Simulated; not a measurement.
# Simulated STM of Pt(100)-(2x1)-Au surface alloy, part 4 of 4

Aim: Tersoff-Hamann images and vacuum spectra of Pt(100)-(2x1)-Au surface alloy.

Plane-wave DFT, PBE-D3(BJ), built-in PAW (the session's first sound run).

So far, work function, upper face (eV): step 2 (relaxation, PBE D3(BJ)) 5.45; step 3 (band densities for the images, PBE D3(BJ)) 5.48; step 4 (another functional: hamiltonian.xc = "r2scan") 5.53; step 5 (another functional: hamiltonian.xc = "lda") 5.88.

### Step 7. The same run with other settings

Level of this step: plane-wave DFT, PBE-D3(BJ), built-in PAW; Tersoff-Hamann images.

Another changed input: it repeats the earlier run that gave the images with scf.occupations.method from fermi_dirac to methfessel_paxton and scf.occupations.width from 0.05 to 0.001; its output block differs too.

The input, input.yaml:

```yaml
crystal:
  lattice:
    - [5.5437171645, 0.0, 0.0]
    - [0.0, 2.7718585823, 0.0]
    - [0.0, 0.0, 23.18]
  atoms:
    - { symbol: Pt, position: [0.25, 0.5, 0.3666954271] }
    - { symbol: Pt, position: [0.75, 0.5, 0.3666954271] }
    - { symbol: Pt, position: [0.0, 0.0, 0.4512510785] }
    - { symbol: Pt, position: [0.5, 0.0, 0.4512510785] }
    - { symbol: Pt, position: [0.2535300533, 0.5, 0.5364123802] }
    - { symbol: Pt, position: [0.7464699467, 0.5, 0.5364123802] }
    - { symbol: Pt, position: [0.0, 0.0, 0.6189528233] }
    - { symbol: Au, position: [0.5, 0.0, 0.6300390172] }
kpoints:
  mp_grid: { grid: [12, 22, 1] }
hamiltonian:
  xc: pbe
  dispersion: d3bj
scf:
  occupations: { method: methfessel_paxton, width: 0.001 }
  convergence: { dr2_threshold: 1.0e-09 }
  n_extra_bands: 18
efield:
  axis: 3
  dipole_correction: true
  ramp_position: 0.97
  ramp_width: 0.06
output:
  band_densities: [{ e_range: [-0.7, 0] }, { e_range: [0, 0.7] }]
  write_potential: true
  write_density: true
  volumetric_format: npy
```

Run with:

```sh
dft run input.yaml --threads 4 --pin off --max-ram 6144MiB --backend cpu --events-out ev --progress --plain --runs-dir out
```

Numbers of over 12 decimals in the logs are rounded to 6 here.

Output:

```text
[...]
Crystal: 8 atoms, lattice volume = 356.193 Å³
Basis set: ecut = 420 eV, 6983 PW (Γ)
Bands: 91, of which v1, the nominal top of the filled ones, is band 73 counted from 1 (72 counted from 0)
Symmetry: 4 space group operations
[...]
k-points: 84 of 264
[...]
SCF iter   1: F=—  HF=-100811.603815 eV  |F-HF|=—  |Δ(HF+E_count)|=         —  Δρ=8.97e-3  dr2=1.30e0  ethr=1.77e-3  p=0.016 e·Å  D=8.16e-3 V/Å  ΔV_dip=-0.19 eV  dr2_dipole=1.54e-2  V_vac-E_F(+/−)=5.03/5.21 eV  ⟨swp⟩=8.5  Hψ=32988  notcnv=0  defer=340
[...]
SCF iter  26: F=-100811.538767 eV  HF=-100811.538767 eV  |F-HF|=3.06e-10  |Δ(HF+E_count)|=  1.75e-10  S|Δr|=    0.00e0  Δρ=2.85e-7  dr2=9.44e-10  ethr=1.00e-12  p=0.016 e·Å  D=7.95e-3 V/Å  ΔV_dip=-0.18 eV  dr2_dipole=1.01e-10  V_vac-E_F(+/−)=5.48/5.67 eV  ⟨swp⟩=14.0  Hψ=24058  notcnv=0
SCF 1 converged in 26 iterations: F = -100811.538767 eV  dr2 = 9.44e-10
[...]
SCF converged after 26 iterations
Stability not checked: this state was not tested for a lower state beside it, because cold or Methfessel-Paxton smearing, or corrected tetrahedra, fill the levels in a way that the test cannot read (fill_not_monotonic; see scf.lower_state_search)
Free energy (F): -100811.538767 eV
[...]
Internal energy: -100811.538753 eV  (E = F + TS)
E sigma→0 (E₀):  -100811.538763 eV
Entropy (-TS):   -0.000014 eV (-0.002 meV/atom)
Fermi energy:    4.202733 eV
Dipole field:    D = 0.007961 V/Å  (p = 0.015671 e·Å, saw-weighted, corrected)
Work function:   Φ+ = 5.4811 eV   Φ− = 5.6657 eV
[...]
--- Band table (eV; the first three rows and the last of 84) ---
  k-point 0: bands = [... 69 lower, 3.9092, 3.9749, 4.2172, 4.3156, 4.3254, 4.3575, 4.4666, 5.0673, ... 14 higher]
  k-point 1: bands = [... 69 lower, 3.8277, 3.8587, 4.1087, 4.2294, 4.2757, 4.4001, 4.5462, 5.3262, ... 14 higher]
  k-point 2: bands = [... 69 lower, 3.7258, 3.7731, 3.9137, 4.0510, 4.1855, 4.4522, 4.9557, 5.8269, ... 14 higher]
  k-point 83: bands = [... 69 lower, 4.2223, 4.3309, 4.3995, 6.5009, 6.8798, 6.8868, 6.8964, 7.7820, ... 14 higher]
--- Band densities, each state counted as filled ---
  window                                       electrons  max residual (eV)  cut levels
  e_range: [-0.7, 0]                            9.007576             7.8e-6           0
  e_range: [0, 0.7]                             5.242424             3.1e-4           0
```

Wall time 2.6 min (4 threads of Arm Neoverse V1, shared host); peak memory 2.8 GiB.

Numbers from this step:

```
work function, upper face      : 5.481 eV
work function, lower face      : 5.666 eV
dipole along the normal        : 0.01567 e·Å
decay constant at -0.7 V       : 1.288 Å⁻¹
decay constant at +0.7 V       : 1.196 Å⁻¹
step between the vacuum levels : -0.1845 eV
```

Tip height over the top atom over a1 and a2. Constant current at the density 1.468e-04 e/Å^3, sample bias -0.7 V.

Ten even steps from '0' (2.91 Å) to '9' (3.09 Å):
```
88764456899986544678
88754446899986444578
77654345789875434567
77543335688865333457
66542234677764322456
55432123567653212345
54321113456543111234
44320012455542100234
43210002345432000123
43210002345432000123
43210002345432000123
44320012455542100234
54321113456543111234
55432123567653212345
66542234677764322456
77543335688865333457
77654345789875434567
88754446899986444578
88764456899986544678
88764456899986544678
```
Columns: a1 from 0 to 0.95; rows upwards: a2 from 0 to 0.95.

Tip height over the top atom over a1 and a2. Constant current at the density 1.528e-04 e/Å^3, sample bias +0.7 V.

Ten even steps from '_' (2.91 Å) to '@' (3.12 Å):
```
====------==++##%%@@@@@@%%##++==------==
====--------++**%%@@@@@@%%**++--------==
==------::--==**##%%@@%%##**==--::------
------::::--==**##%%%%%%##**==--::::----
--::::::..::--++**%%%%%%**++--::..::::::
::::........--==**######**==--........::
::....____..::==++**##**++==::..____....
......______::--++******++--::______....
....________..--++******++--..________..
....________..--++******++--..________..
....________..--++******++--..________..
......______::--++******++--::______....
::....____..::==++**##**++==::..____....
::::........--==**######**==--........::
--::::::..::--++**%%%%%%**++--::..::::::
------::::--==**##%%%%%%##**==--::::----
==------::--==**##%%@@%%##**==--::------
====--------++**%%@@@@@@%%**++--------==
====------==++##%%@@@@@@%%##++==------==
======----==++##%%@@@@@@%%##++==----====
```
Columns: a1 from 0 to 0.95; rows upwards: a2 from 0 to 0.95.

| quantity | this run | earlier run | difference |
| --- | --- | --- | --- |
| work function, upper face (eV) | 5.481 | 5.475 | 0.0060 |
| work function, lower face (eV) | 5.666 | 5.658 | 0.0072 |
| dipole along the normal (e·Å) | 0.01567 | 0.01557 | 1.0e-4 |
| decay constant at -0.7 V (Å⁻¹) | 1.288 | 1.288 | 3.2e-4 |
| corrugation at -0.7 V, setpoint from 3 Å (Å) | 0.1777 | 0.1772 | 5.3e-4 |
| decay constant at +0.7 V (Å⁻¹) | 1.196 | 1.196 | 7.2e-4 |
| corrugation at +0.7 V, setpoint from 3 Å (Å) | 0.2062 | 0.2066 | -4.8e-4 |

What moves beyond 0.01 in its unit (for the dipole 0.5 % and 5e-5 e·Å, for corrugations under 0.1 Å a tenth of their size): dipole along the normal (+0.0001 e·Å).

### Step 8. Results

| Property | Result |
| --- | --- |
| work function | 5.48 eV |
| filled states, sample bias -0.2 V, setpoint the mean density at 3 Å | corrugation 0.21 Å, highest over Au |
| filled states, sample bias -0.2 V, setpoint the mean density at 4.5 Å | corrugation 0.098 Å, highest over Au |
| filled states, sample bias -0.7 V, setpoint the mean density at 3 Å | corrugation 0.18 Å, highest over Au |
| filled states, sample bias -0.7 V, setpoint the mean density at 4.5 Å | corrugation 0.059 Å, highest over Au |
| filled states, sample bias -1.5 V, setpoint the mean density at 3 Å | corrugation 0.17 Å, highest over Au |
| filled states, sample bias -1.5 V, setpoint the mean density at 4.5 Å | corrugation 0.061 Å, highest over Au |
| empty states, sample bias +0.2 V, setpoint the mean density at 3 Å | corrugation 0.17 Å, highest over Au |
| empty states, sample bias +0.2 V, setpoint the mean density at 4.5 Å | corrugation 0.057 Å, highest over Au |
| empty states, sample bias +0.7 V, setpoint the mean density at 3 Å | corrugation 0.21 Å, highest over Au |
| empty states, sample bias +0.7 V, setpoint the mean density at 4.5 Å | corrugation 0.083 Å, highest over Au |
| empty states, sample bias +1.5 V, setpoint the mean density at 3 Å | corrugation 0.26 Å, highest over Au |
| empty states, sample bias +1.5 V, setpoint the mean density at 4.5 Å | corrugation 0.14 Å, highest over Au |

In words: The bright spots lie over Au in the filled states and over Au in the empty states, with corrugations from 0.057 to 0.26 Å. Between 3 and 5 Å the density falls as exp(−2κz) with κ from 1.15 to 1.33 Å⁻¹, so the current drops by a factor of 9.9 to 14 per ångström. The Tersoff-Hamann model takes an s-wave tip and leaves out forces between tip and sample. The in-plane cell was held at the value typed in, not relaxed. Spin-orbit coupling is left out, which matters for the bands of elements this heavy.

[Logs are printed without paths, hosts, clocks, repeated set-up lines and the standing remarks that a program may print on its own settings, such as how far it seeks lower states.]

[Hosts, paths, dates, database ids (printed as entryN), source tags and the programs' standing remarks are cut or masked in the printed files.]
